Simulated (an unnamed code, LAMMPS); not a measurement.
# Li+ BF4- in ethylene carbonate and dimethyl sulfoxide and propylene carbonate at 440 K (188 atoms): cheaper and dearer calculations compared, part 3 of 3

Aim: see how far forces, energy, pressure and gap of Li+ BF4- in ethylene carbonate and dimethyl sulfoxide and propylene carbonate at 440 K (188 atoms) move when the settings change, and what each change costs. A setting counts as converged where the r.m.s. difference of forces stays under 1 % of the r.m.s. force.

unnamed code; Kohn-Sham DFT, PBE+D3(BJ), PAW (set soft_2), plane waves.

The cell: 44 C, 34 O, 76 H, 4 S, 5 B, 20 F and 5 Li. The network of contacts between molecules at the start is that of the classical potential that made the cell. The density was typed from a rule of thumb and may lie off the real one at this temperature. The Brillouin zone is sampled at Γ only, in a cell whose shortest periodic width is 14 Å.

So far. Step 7 (Dispersion D3(BJ)+ATM): Forces differ from the reference by 0.66 meV/Å r.m.s., 0.059 % of their size; the pressure by +0.039 GPa. Step 8 (A run with a doubtful setting): The fault in the input: a radius in the wrong unit (support_functions.accuracy = "low" and support_functions.radius = "4 eV"). The fix is to give the radius as a length.

## (10) The reference in detail (continued)

Electrostatic potential energy in the ab plane at fractional z = 0.091, with atoms of O and C and H and F and B and Li within 0.2 Å of it. With pseudopotentials it is smooth inside the atoms' cores, unlike the true potential.

Ten even steps from '0' (-38 eV) to '9' (6 eV), each cell a mean:
```
99999999999999999999999999999850004899
99999999999999999974589999999875457999
99999999733799999820059999998888889999
99999999300389999962379999997258999999
99999999744789999988889999998468999999
99999999999999999999999999999999999999
99999999999999999999999999999999999999
99999999999999999999999999999999999999
99999999999999999999999999999999999999
99999999999889999999999999999999999999
99998889994115999999889999999999999999
99985357994005999998568999999999999999
99873137899889999999888899999999999999
32487678999999999999988568999997458888
00179999999999999999998779999993013123
66799999999999999999999999999998662003
99999998899999999999999999999999985247
99987743479999999999999999999999970018
99985400058999999999999999999999984369
99998853479999998999999999999999999999
99999876688999721499999999999999999999
99999987526999610389999999999999999999
99999999746999987899999999999987678999
99999999999999999999999999999862015899
```
Columns run along a (13.5 Å; values clipped at the 3rd and 97th percentile), rows up along b (13.5 Å). Atoms in or near the plane, at fractional coordinates: O at (0.51, 0.89), C at (0.19, 0.22), H at (0.24, 0.08), O at (0.42, 0.11), O at (0.26, 0.85), H at (0.77, 0.83), F at (0.31, 0.53), B at (0.94, 0.36), F at (0.03, 0.40), Li at (0.14, 0.48).

Mean Löwdin charges: B +0.88, C -0.01, F -0.39, H +0.21, Li +0.79, O -0.37 e (they miss 1.3 % of the electrons, so they add up to more than the cell's charge).

## (11) Local order

Bonds and neighbours are counted at the geometry of the runs.

Density 1.17 g/cm³, 13.15 Å³ an atom.

g(r), total and by pair (bins of 0.2 Å):

```csv
r (Å),total,H-H,H-C,H-O,H-F,H-B,H-Li
1.00,2.10,0.00,11.05,0.00,0.00,0.00,0.00
1.20,1.84,0.00,7.55,0.00,0.00,0.00,0.00
1.40,1.98,0.00,0.00,0.00,0.00,0.00,0.00
1.60,0.27,0.39,0.00,0.00,0.00,0.00,0.00
1.80,1.15,5.55,0.00,0.00,0.00,0.00,0.00
2.00,0.75,0.25,0.90,2.71,0.00,0.00,0.00
2.20,1.52,0.42,2.77,0.41,0.25,0.00,0.00
2.40,0.93,1.46,0.15,0.51,0.69,0.00,0.00
2.60,0.67,0.90,0.51,1.15,1.16,0.00,0.00
2.80,0.80,1.05,1.11,1.20,0.91,0.67,0.00
3.00,0.89,0.98,1.02,1.31,1.29,1.14,0.57
3.20,0.87,0.64,0.58,1.19,1.08,0.99,1.02
3.40,0.83,0.81,0.88,0.89,0.84,1.33,1.12
3.60,0.86,0.70,0.84,0.94,0.79,1.38,0.61
3.80,0.85,1.10,0.78,0.77,0.72,1.25,1.40
4.00,0.93,0.80,0.85,0.90,1.01,2.29,0.81
4.20,0.89,0.95,0.53,1.04,1.02,0.59,1.32
4.40,1.00,1.00,0.77,1.04,1.07,0.93,1.20
4.60,1.00,0.82,1.04,0.93,1.19,0.85,1.46
4.80,1.06,0.99,0.96,1.04,1.48,0.56,1.23
5.00,0.98,0.76,1.03,0.93,1.09,1.34,1.15
5.20,1.06,0.96,1.05,0.93,1.17,1.24,1.24
5.40,0.98,1.02,0.92,0.77,1.26,0.89,0.89
5.60,1.10,0.93,0.95,1.15,0.80,1.23,1.81
5.80,1.06,1.07,1.02,1.01,1.05,1.08,1.07
6.00,0.96,1.07,0.91,1.05,0.95,1.08,0.94
6.20,1.08,1.01,1.15,1.18,0.91,1.41,1.01
6.40,1.01,0.95,1.10,0.81,1.20,1.07,1.14
```

A closer look about C55, which bears the longest force: 13 atoms, nearest first, numbered in the order of the input, with positions taken from that point.

```csv
atom,x,y,z,distance (Å),Löwdin charge (e),Fx,Fy,Fz (eV/Å)
C55,0.00,0.00,0.00,0.00,-0.03,2.72,-0.75,-3.46
H64,0.11,-0.99,-0.50,1.12,0.21,0.20,0.22,0.68
H65,0.82,0.67,-0.45,1.15,0.15,-0.88,-0.83,0.38
O56,0.13,-0.02,1.35,1.35,-0.27,-0.51,-0.01,4.02
C54,-1.30,0.54,-0.28,1.43,0.10,-2.19,1.31,-0.05
H63,-2.12,-0.12,-0.05,2.12,0.21,-0.38,-0.96,-0.07
O59,-1.39,1.50,0.82,2.21,-0.30,-0.69,0.16,0.71
C57,-0.78,0.92,1.90,2.25,0.72,0.99,1.55,-0.65
C53,-1.52,1.24,-1.58,2.52,-0.47,-0.83,-0.60,-0.64
H60,-0.77,1.98,-1.68,2.71,0.21,1.14,1.16,-0.40
H75,1.71,-2.01,1.04,2.84,0.19,1.43,0.55,-0.04
H156,1.35,2.54,0.04,2.88,0.21,-0.27,-0.13,-0.11
H62,-1.48,0.59,-2.49,2.95,0.20,-0.02,0.17,0.75
```

## (12) Outcome

| Quantity | Value |
| --- | --- |
| free energy per atom | -282.6596 eV/atom |
| pressure | 2.085 GPa |
| r.m.s. force component | 1.135 eV/Å |
| gap (highest filled to lowest empty level) | 4.072 eV |
| wall time of the 5 DFT runs | 5.7 min |

**Reading.** Tightening the reference moves its forces by 0.33 % with a cutoff of 500 eV, within the tolerance. No finished run tests a denser k-mesh on its own, so convergence there is open. Among the changes of functional, dispersion, potentials or spin set against this reference that can be judged, functional revPBE+D3(BJ) moves the forces most, by 85 meV/Å r.m.s. (7.5 %). Left aside here: spin polarised (0.016 meV/Å).

The highest filled and lowest empty levels differ by 4.07 eV (at Γ alone); a semilocal functional tends to put such gaps too low. In a disordered cell it changes from sample to sample and from frame to frame.

Caveats: In the spin-polarised runs the search for a state of lower energy was switched off. The force components of 1.1 eV/Å r.m.s. reflect the temperature of the frame as well as the gap between the generating potential and DFT, above all in bond lengths inside molecules. The pressure of 2.1 GPa is that of one thermal frame, in which the classical model's bond lengths enter as well as the volume, without the kinetic term and with the strain of bonds inside molecules.

Measured cost of this study's runs, whether or not they are used above (Li5B5H76C44S4O34F20, 188 atoms), on shared hosts:

| program | run | level | k-mesh | cutoff | hardware | runs | wall time |
| --- | --- | --- | --- | --- | --- | --- | --- |
| unnamed code | SCF and DOS | PBE+D3(BJ) | 1×1×1 | 420 eV | 4 threads of Arm Neoverse V2 | 2 | 58 to 59 s each |
| unnamed code | SCF and DOS | PBE+D3(BJ) | 1×1×1 | 500 eV | 4 threads of Arm Neoverse V2 | 1 | 71 s |
| unnamed code | SCF and DOS | revPBE+D3(BJ) | 1×1×1 | 420 eV | 4 threads of Arm Neoverse V2 | 1 | 58 s |
| unnamed code | SCF and DOS | PBE+D3(BJ), spin-polarised | 1×1×1 | 420 eV | 4 threads of Arm Neoverse V2 | 1 | 96 s |

[Logs are printed without paths, hosts, clocks, repeated set-up lines and the standing remarks that a program may print on its own settings, such as how far it seeks lower states.]

[Hosts, paths, dates, database ids (printed as entryN), source tags and the programs' standing remarks are cut or masked in the printed files.]
